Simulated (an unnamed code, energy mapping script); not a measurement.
## Spin model of LiMnO2 in the alpha-NaFeO2 structure from collinear orders

How strongly do the moments of LiMnO2 in the alpha-NaFeO2 structure couple under PBEsol+U (6 eV)? The plan is to run several orders and fit a Heisenberg model.

Calculated with the unnamed code; PBEsol with U = 6 eV on Mn d, ortho-atomic projectors; plane waves, U on orthogonalised atomic orbitals unless named otherwise, collinear spin, no spin–orbit coupling.

Report form: the programs' logs are mostly left out.

**1. The starting structure**

It takes space group R-3m (No. 166, trigonal). Conventional cell: a = 2.964 Å, b = 2.964 Å, c = 14.259 Å, α = 90.00°, β = 90.00°, γ = 120.00°. Nearest to Li lie 6 O at 2.13 Å. Nearest to Mn lie 6 O at 2.04 Å. Nearest to O lie 3 Mn at 2.04 Å and 3 Li at 2.13 Å. alpha-NaFeO2 prototype, lattice guessed from radii. Farther neighbours and most contacts between anions are not listed.

This cell was built for the study (alpha-NaFeO2 prototype, lattice guessed from radii), not taken from an experiment; the compound need not form in this structure.

The cell was relaxed beforehand in the unnamed code under PBEsol with U = 4 eV on Mn d, ortho-atomic projectors, D3(BJ) dispersion, from parallel moments.

The U corrects the self-interaction that lets semilocal functionals spread d and f electrons too far. Its value here is typed, not computed.

**2. A run to fix the orbital filling**

A corrected shell can settle in several orbital fillings. One parallel run, with an occupation width a fifth wider than the orders use, therefore is to supply the occupation matrices. All orders start from them.

Input file input.yaml:

```yaml
crystal:
  lattice:
    - [1.482109535, 0.855680257, 4.75310889]
    - [-1.482109535, 0.855680257, 4.75310889]
    - [0.0, -1.71140876, 4.753100205]
  atoms:
    - { symbol: Li, position: [0.0, 0.0, 0.0] }
    - { symbol: Mn, position: [0.5, 0.5, 0.5], spin: 4.5 }
    - { symbol: O, position: [0.243890685, 0.243890685, 0.243890685] }
    - { symbol: O, position: [0.756109315, 0.756109315, 0.756109315] }
magnetization:
  spin_polarized: true
kpoints:
  mp_grid: { grid: [12, 12, 12] }
hamiltonian:
  xc: pbesol
  hubbard:
    sites: [{ species: Mn, l: d, u_eff: 6.0 }]
    projectors: ortho-atomic
scf:
  occupations: { method: fermi_dirac, width: 0.06 }
output:
  eigenvalues: true
```

On the command line:

```console
$ dft run input.yaml --threads 4 --pin off --max-ram 8192MiB --backend cpu --events-out ev --progress --plain --runs-dir out
```

The job ended after 46 s (4 threads of Arm Neoverse V1, shared host; peak memory 2.2 GiB; 2.9 min of CPU time).

This step gave:

```
final state                       : ferromagnetic
electrons in the corrected shells : 5.170 e
largest moment                    : 3.733 μB
```

**3. Order 1: parallel, cell A of 8 atoms**

Each cell gets its own parallel run on the same mesh, so that most of the mesh error cancels in the differences.

Input file input.yaml:

```yaml
crystal:
  lattice:
    - [1.482109535, -2.567089017, -8.685e-06]
    - [1.482109535, 0.855680257, 4.75310889]
    - [-4.446328605, -2.567089017, -8.685e-06]
  atoms:
    - { symbol: Li, position: [0.5, 0.0, 0.5] }
    - { symbol: Li, position: [0.0, 0.0, 0.0] }
    - { symbol: Mn, position: [0.5, 0.5, 0.0], spin: 4.5 }
    - { symbol: Mn, position: [0.0, 0.5, 0.5], spin: 4.5 }
    - { symbol: O, position: [0.5, 0.731672055, 0.743890685] }
    - { symbol: O, position: [0.0, 0.731672055, 0.243890685] }
    - { symbol: O, position: [0.5, 0.268327945, 0.256109315] }
    - { symbol: O, position: [0.0, 0.268327945, 0.756109315] }
magnetization:
  spin_polarized: true
kpoints:
  mp_grid: { grid: [11, 7, 7] }
hamiltonian:
  xc: pbesol
  hubbard:
    sites:
      - { species: Mn, l: d, u_eff: 6.0 }
      - { site: 2, l: d, u_eff: 6.0, starting_ns: [{ spin: up, occupation_matrix: mn2_major }, { spin: down, occupation_matrix: mn2_minor }] }
      - { site: 3, l: d, u_eff: 6.0, starting_ns: [{ spin: up, occupation_matrix: mn2_major }, { spin: down, occupation_matrix: mn2_minor }] }
    projectors: ortho-atomic
    occupation_matrices:
      mn2_major:
        matrix:
          - [0.998, 0.0, 0.0, 0.0, 0.0]
          - [0.0, 0.9, 0.0, 0.0, 0.071]
          - [0.0, 0.0, 0.9, 0.071, 0.0]
          - [0.0, 0.0, 0.071, 0.944, 0.0]
          - [0.0, 0.071, 0.0, 0.0, 0.944]
      mn2_minor:
        matrix:
          - [0.048, 0.0, 0.0, 0.0, 0.0]
          - [0.0, 0.121, 0.0, 0.0, -0.057]
          - [0.0, 0.0, 0.121, -0.057, 0.0]
          - [0.0, 0.0, -0.057, 0.097, 0.0]
          - [0.0, -0.057, 0.0, 0.0, 0.097]
scf:
  occupations: { method: fermi_dirac, width: 0.05 }
output:
  eigenvalues: true
```

The job ended after 18 s (4 threads; peak memory 0.97 GiB; 66 s of CPU time).

Spin moment in the sphere by atom:

| atom | spin moment in the sphere (μB) |
| --- | --- |
| Li1 | 0.00 |
| Li2 | 0.00 |
| Mn3 | 3.73 |
| Mn4 | 3.73 |
| O5 | -0.15 |
| O6 | -0.15 |
| O7 | -0.15 |
| O8 | -0.15 |

The run ends ferromagnetic.

**4. Order 2: compensated +−, cell A of 8 atoms**

This order reverses 4 of the 6 neighbours at 2.96 Å, 4 of the 6 neighbours at 5.05 Å and 4 of the 6 neighbours at 5.13 Å, counted for an average magnetic atom.

input.yaml: that of step 3 with these lines changed.

```diff
@@ -9,3 +9,3 @@
     - { symbol: Mn, position: [0.5, 0.5, 0.0], spin: 4.5 }
-    - { symbol: Mn, position: [0.0, 0.5, 0.5], spin: 4.5 }
+    - { symbol: Mn, position: [0.0, 0.5, 0.5], spin: -4.5 }
     - { symbol: O, position: [0.5, 0.731672055, 0.743890685] }
@@ -24,3 +24,3 @@
       - { site: 2, l: d, u_eff: 6.0, starting_ns: [{ spin: up, occupation_matrix: mn2_major }, { spin: down, occupation_matrix: mn2_minor }] }
-      - { site: 3, l: d, u_eff: 6.0, starting_ns: [{ spin: up, occupation_matrix: mn2_major }, { spin: down, occupation_matrix: mn2_minor }] }
+      - { site: 3, l: d, u_eff: 6.0, starting_ns: [{ spin: up, occupation_matrix: mn2_minor }, { spin: down, occupation_matrix: mn2_major }] }
     projectors: ortho-atomic
```

Run time: 14 s. Hardware: 4 threads; peak memory 0.93 GiB.

Spin moment in the sphere by atom:

| atom | spin moment in the sphere (μB) |
| --- | --- |
| Li1 | 0.00 |
| Li2 | 0.00 |
| Mn3 | 3.64 |
| Mn4 | -3.64 |
| O5 | -0.07 |
| O6 | 0.07 |
| O7 | -0.07 |
| O8 | 0.07 |

The run ends antiferromagnetic, 22.86 meV a magnetic atom above the parallel order of its cell, a difference that unlike orbital or electronic states can set, not exchange alone (energies taken at zero occupation width, not the printed F).

**5. Run 3 (parallel; cell B, 8 atoms)**

A new cell needs its own zero of energy.

This run holds the same structure in another cell (b 5.052 → 2.964 Å, c 5.134 → 9.659 Å, α 109.8 → 81.2°, β 90.0 → 81.2°, γ 90.0 → 60.0°).

Input file input.yaml:

```yaml
crystal:
  lattice:
    - [1.482109535, -2.567089017, -8.685e-06]
    - [2.96421907, 0.0, 0.0]
    - [1.482109535, -0.855728503, 9.506209095]
  atoms:
    - { symbol: Li, position: [0.0, 0.0, 0.0] }
    - { symbol: Li, position: [0.5, 0.5, 0.5] }
    - { symbol: Mn, position: [0.75, 0.75, 0.75], spin: 4.5 }
    - { symbol: Mn, position: [0.25, 0.25, 0.25], spin: 4.5 }
    - { symbol: O, position: [0.878054658, 0.878054658, 0.365836028] }
    - { symbol: O, position: [0.378054658, 0.378054658, 0.865836028] }
    - { symbol: O, position: [0.621945342, 0.621945342, 0.134163972] }
    - { symbol: O, position: [0.121945342, 0.121945342, 0.634163972] }
magnetization:
  spin_polarized: true
kpoints:
  mp_grid: { grid: [12, 12, 12] }
hamiltonian:
  xc: pbesol
  hubbard:
    sites:
      - { species: Mn, l: d, u_eff: 6.0 }
      - { site: 2, l: d, u_eff: 6.0, starting_ns: [{ spin: up, occupation_matrix: mn2_major }, { spin: down, occupation_matrix: mn2_minor }] }
      - { site: 3, l: d, u_eff: 6.0, starting_ns: [{ spin: up, occupation_matrix: mn2_major }, { spin: down, occupation_matrix: mn2_minor }] }
    projectors: ortho-atomic
    occupation_matrices:
      mn2_major:
        matrix:
          - [0.998, 0.0, 0.0, 0.0, 0.0]
          - [0.0, 0.9, 0.0, 0.0, 0.071]
          - [0.0, 0.0, 0.9, 0.071, 0.0]
          - [0.0, 0.0, 0.071, 0.944, 0.0]
          - [0.0, 0.071, 0.0, 0.0, 0.944]
      mn2_minor:
        matrix:
          - [0.048, 0.0, 0.0, 0.0, 0.0]
          - [0.0, 0.121, 0.0, 0.0, -0.057]
          - [0.0, 0.0, 0.121, -0.057, 0.0]
          - [0.0, 0.0, -0.057, 0.097, 0.0]
          - [0.0, -0.057, 0.0, 0.0, 0.097]
scf:
  occupations: { method: fermi_dirac, width: 0.05 }
output:
  eigenvalues: true
```

Wall time 23 s (4 threads); peak memory 1.1 GiB.

The run ends ferromagnetic. For each magnetic atom its energy differs from the parallel run of the first cell by -0.01 meV, an error that one common reference would have brought in.

**6. Compensated +− start in cell B (8 atoms)**

This order reverses 0 of the 6 neighbours at 2.96 Å, 6 of the 6 neighbours at 5.05 Å and 0 of the 6 neighbours at 5.13 Å, counted for an average magnetic atom.

input.yaml: that of step 5 with these lines changed.

```diff
@@ -9,3 +9,3 @@
     - { symbol: Mn, position: [0.75, 0.75, 0.75], spin: 4.5 }
-    - { symbol: Mn, position: [0.25, 0.25, 0.25], spin: 4.5 }
+    - { symbol: Mn, position: [0.25, 0.25, 0.25], spin: -4.5 }
     - { symbol: O, position: [0.878054658, 0.878054658, 0.365836028] }
@@ -24,3 +24,3 @@
       - { site: 2, l: d, u_eff: 6.0, starting_ns: [{ spin: up, occupation_matrix: mn2_major }, { spin: down, occupation_matrix: mn2_minor }] }
-      - { site: 3, l: d, u_eff: 6.0, starting_ns: [{ spin: up, occupation_matrix: mn2_major }, { spin: down, occupation_matrix: mn2_minor }] }
+      - { site: 3, l: d, u_eff: 6.0, starting_ns: [{ spin: up, occupation_matrix: mn2_minor }, { spin: down, occupation_matrix: mn2_major }] }
     projectors: ortho-atomic
```

Run time: 13 s. Hardware: 4 threads; peak memory 1.1 GiB; 51 s of CPU time.

The run ends antiferromagnetic, 52.39 meV a magnetic atom above the parallel order of its cell, a difference that unlike orbital or electronic states can set, not exchange alone (energies taken at zero occupation width, not the printed F).

**7. Parallel start in cell C (8 atoms)**

The parallel order again, as the reference for this cell.

This run holds the same structure in another cell (b 2.964 → 5.052 Å, c 9.659 → 5.134 Å, α 81.2 → 99.8°, β 81.2 → 90.0°, γ 60.0 → 107.1°).

Input file input.yaml:

```yaml
crystal:
  lattice:
    - [2.96421907, 0.0, 0.0]
    - [-1.482109535, 0.855680257, 4.75310889]
    - [0.0, -5.134178034, -1.737e-05]
  atoms:
    - { symbol: Li, position: [0.5, 0.0, 0.5] }
    - { symbol: Li, position: [0.0, 0.0, 0.0] }
    - { symbol: Mn, position: [0.25, 0.5, 0.75], spin: 4.5 }
    - { symbol: Mn, position: [0.75, 0.5, 0.25], spin: 4.5 }
    - { symbol: O, position: [0.865836028, 0.731672055, 0.621945342] }
    - { symbol: O, position: [0.365836028, 0.731672055, 0.121945342] }
    - { symbol: O, position: [0.634163972, 0.268327945, 0.878054658] }
    - { symbol: O, position: [0.134163972, 0.268327945, 0.378054658] }
magnetization:
  spin_polarized: true
kpoints:
  mp_grid: { grid: [11, 11, 6] }
hamiltonian:
  xc: pbesol
  hubbard:
    sites:
      - { species: Mn, l: d, u_eff: 6.0 }
      - { site: 2, l: d, u_eff: 6.0, starting_ns: [{ spin: up, occupation_matrix: mn2_major }, { spin: down, occupation_matrix: mn2_minor }] }
      - { site: 3, l: d, u_eff: 6.0, starting_ns: [{ spin: up, occupation_matrix: mn2_major }, { spin: down, occupation_matrix: mn2_minor }] }
    projectors: ortho-atomic
    occupation_matrices:
      mn2_major:
        matrix:
          - [0.998, 0.0, 0.0, 0.0, 0.0]
          - [0.0, 0.9, 0.0, 0.0, 0.071]
          - [0.0, 0.0, 0.9, 0.071, 0.0]
          - [0.0, 0.0, 0.071, 0.944, 0.0]
          - [0.0, 0.071, 0.0, 0.0, 0.944]
      mn2_minor:
        matrix:
          - [0.048, 0.0, 0.0, 0.0, 0.0]
          - [0.0, 0.121, 0.0, 0.0, -0.057]
          - [0.0, 0.0, 0.121, -0.057, 0.0]
          - [0.0, 0.0, -0.057, 0.097, 0.0]
          - [0.0, -0.057, 0.0, 0.0, 0.097]
scf:
  occupations: { method: fermi_dirac, width: 0.05 }
output:
  eigenvalues: true
```

The job ended after 26 s (4 threads; peak memory 1.2 GiB).

The run ends ferromagnetic. For each magnetic atom its energy differs from the parallel run of the first cell by -0.32 meV, an error that one common reference would have brought in.

**8. Compensated +− start in cell C (8 atoms)**

This order reverses 4 of the 6 neighbours at 2.96 Å, 2 of the 6 neighbours at 5.05 Å and 4 of the 6 neighbours at 5.13 Å, counted for an average magnetic atom.

input.yaml: that of step 7 with these lines changed.

```diff
@@ -9,3 +9,3 @@
     - { symbol: Mn, position: [0.25, 0.5, 0.75], spin: 4.5 }
-    - { symbol: Mn, position: [0.75, 0.5, 0.25], spin: 4.5 }
+    - { symbol: Mn, position: [0.75, 0.5, 0.25], spin: -4.5 }
     - { symbol: O, position: [0.865836028, 0.731672055, 0.621945342] }
@@ -24,3 +24,3 @@
       - { site: 2, l: d, u_eff: 6.0, starting_ns: [{ spin: up, occupation_matrix: mn2_major }, { spin: down, occupation_matrix: mn2_minor }] }
-      - { site: 3, l: d, u_eff: 6.0, starting_ns: [{ spin: up, occupation_matrix: mn2_major }, { spin: down, occupation_matrix: mn2_minor }] }
+      - { site: 3, l: d, u_eff: 6.0, starting_ns: [{ spin: up, occupation_matrix: mn2_minor }, { spin: down, occupation_matrix: mn2_major }] }
     projectors: ortho-atomic
```

Elapsed: 16 s, on 4 threads; peak memory 1.1 GiB.

The run ends antiferromagnetic, 25.97 meV a magnetic atom above the parallel order of its cell, a difference that unlike orbital or electronic states can set, not exchange alone (energies taken at zero occupation width, not the printed F).

**9. Parallel start in cell D (12 atoms)**

Input file input.yaml:

```yaml
crystal:
  lattice:
    - [-1.482109535, 2.567089017, 8.685e-06]
    - [-1.482109535, -0.855680257, -4.75310889]
    - [-4.446328605, -4.278497777, 4.75309152]
  atoms:
    - { symbol: Li, position: [0.333333333, 0.666666667, 0.666666667] }
    - { symbol: Li, position: [0.666666667, 0.333333333, 0.333333333] }
    - { symbol: Li, position: [0.0, 0.0, 0.0] }
    - { symbol: Mn, position: [0.5, 0.5, 0.0], spin: 4.5 }
    - { symbol: Mn, position: [0.833333333, 0.166666667, 0.666666667], spin: 4.5 }
    - { symbol: Mn, position: [0.166666667, 0.833333333, 0.333333333], spin: 4.5 }
    - { symbol: O, position: [0.414630228, 0.097588402, 0.829260457] }
    - { symbol: O, position: [0.747963562, 0.764255068, 0.495927123] }
    - { symbol: O, position: [0.081296895, 0.430921735, 0.16259379] }
    - { symbol: O, position: [0.585369772, 0.902411598, 0.170739543] }
    - { symbol: O, position: [0.918703105, 0.569078265, 0.83740621] }
    - { symbol: O, position: [0.252036438, 0.235744932, 0.504072877] }
magnetization:
  spin_polarized: true
kpoints:
  mp_grid: { grid: [11, 7, 11] }
hamiltonian:
  xc: pbesol
  hubbard:
    sites:
      - { species: Mn, l: d, u_eff: 6.0 }
      - { site: 3, l: d, u_eff: 6.0, starting_ns: [{ spin: up, occupation_matrix: mn2_major }, { spin: down, occupation_matrix: mn2_minor }] }
      - { site: 4, l: d, u_eff: 6.0, starting_ns: [{ spin: up, occupation_matrix: mn2_major }, { spin: down, occupation_matrix: mn2_minor }] }
      - { site: 5, l: d, u_eff: 6.0, starting_ns: [{ spin: up, occupation_matrix: mn2_major }, { spin: down, occupation_matrix: mn2_minor }] }
    projectors: ortho-atomic
    occupation_matrices:
      mn2_major:
        matrix:
          - [0.998, 0.0, 0.0, 0.0, 0.0]
          - [0.0, 0.9, 0.0, 0.0, 0.071]
          - [0.0, 0.0, 0.9, 0.071, 0.0]
          - [0.0, 0.0, 0.071, 0.944, 0.0]
          - [0.0, 0.071, 0.0, 0.0, 0.944]
      mn2_minor:
        matrix:
          - [0.048, 0.0, 0.0, 0.0, 0.0]
          - [0.0, 0.121, 0.0, 0.0, -0.057]
          - [0.0, 0.0, 0.121, -0.057, 0.0]
          - [0.0, 0.0, -0.057, 0.097, 0.0]
          - [0.0, -0.057, 0.0, 0.0, 0.097]
scf:
  occupations: { method: fermi_dirac, width: 0.05 }
output:
  eigenvalues: true
```

Run time: 74 s. Hardware: 4 threads; peak memory 2.5 GiB; 4.6 min of CPU time.

The run ends ferromagnetic. For each magnetic atom its energy differs from the parallel run of the first cell by 0.13 meV, an error that one common reference would have brought in.

**10. Uncompensated ++− start in cell D (12 atoms)**

This order reverses 2.67 of the 6 neighbours at 2.96 Å, 2.67 of the 6 neighbours at 5.05 Å and 4 of the 6 neighbours at 5.13 Å, counted for an average magnetic atom.

input.yaml: that of step 9 with these lines changed.

```diff
@@ -11,3 +11,3 @@
     - { symbol: Mn, position: [0.833333333, 0.166666667, 0.666666667], spin: 4.5 }
-    - { symbol: Mn, position: [0.166666667, 0.833333333, 0.333333333], spin: 4.5 }
+    - { symbol: Mn, position: [0.166666667, 0.833333333, 0.333333333], spin: -4.5 }
     - { symbol: O, position: [0.414630228, 0.097588402, 0.829260457] }
@@ -29,3 +29,3 @@
       - { site: 4, l: d, u_eff: 6.0, starting_ns: [{ spin: up, occupation_matrix: mn2_major }, { spin: down, occupation_matrix: mn2_minor }] }
-      - { site: 5, l: d, u_eff: 6.0, starting_ns: [{ spin: up, occupation_matrix: mn2_major }, { spin: down, occupation_matrix: mn2_minor }] }
+      - { site: 5, l: d, u_eff: 6.0, starting_ns: [{ spin: up, occupation_matrix: mn2_minor }, { spin: down, occupation_matrix: mn2_major }] }
     projectors: ortho-atomic
```

Elapsed: 2.4 min, on 4 threads; peak memory 2.6 GiB.

The run ends ferrimagnetic, 37.15 meV a magnetic atom above the parallel order of its cell, a difference that unlike orbital or electronic states can set, not exchange alone (energies taken at zero occupation width, not the printed F).

**11. The fit**

Each energy difference is a sum of couplings weighted by the pairs that the order reverses. A few near shells are fitted to the differences by least squares. Energies are those extrapolated to zero occupation width, not the free energies F.

The orders side by side; each is measured from the parallel order in the same cell and on the same mesh:

| order | atoms | energy (meV a magnetic atom) | moments (μB) | moments kept as typed | opposed neighbours at 2.96, 5.05, 5.13 Å |
| --- | --- | --- | --- | --- | --- |
| parallel in cell A | 8 | 0.00 | 3.73 | yes | 0, 0, 0 |
| compensated +− in cell A | 8 | 22.86 | 3.64 | yes | 4, 4, 4 |
| parallel in cell B | 8 | 0.00 | 3.73 | yes | 0, 0, 0 |
| compensated +− in cell B | 8 | 52.39 | 3.73 | yes | 0, 6, 0 |
| parallel in cell C | 8 | 0.00 | 3.73 | yes | 0, 0, 0 |
| compensated +− in cell C | 8 | 25.97 | 3.63 | yes | 4, 2, 4 |
| parallel in cell D | 12 | 0.00 | 3.73 | yes | 0, 0, 0 |
| uncompensated ++− in cell D | 12 | 37.15 | 3.60 to 3.66 | yes | 2.67, 2.67, 4 |

The Heisenberg fit (each pair counts twice, positive J is ferromagnetic):

| pair | distance (Å) | neighbours | J (meV) |
| --- | --- | --- | --- |
| Mn–Mn | 2.96 | 6 | -5.80 |
| Mn–Mn | 5.05 | 6 | 4.09 |
| Mn–Mn | 5.13 | 6 | 5.78 |

**12. Outcome**

```
couplings : not to be trusted
```

Between the runs the occupations of the corrected shell change by more than 0.2 electrons in one orbital, or the parallel runs differ in their moments. Whether a run was caught in another orbital state or the shell answers to the reversal itself, the energy differences hold more than the exchange of fixed moments, so a Heisenberg reading is in doubt. The cell was built from a prototype and relaxed; a distortion that needs a larger cell, or another structure that the compound may prefer, is not captured.

[Logs and program files are shortened in this print: banners, set-up blocks, solver, clock and traceback lines can be left out without a mark of their own.]

[Logs are printed without paths, hosts, clocks, repeated set-up lines and the standing remarks that a program may print on its own settings, such as how far it seeks lower states.]

[Hosts, paths, dates, database ids (printed as entryN), source tags and the programs' standing remarks are cut or masked in the printed files.]

[Where a cell is said to come from a database of computed structures, the database is the Materials Project.]
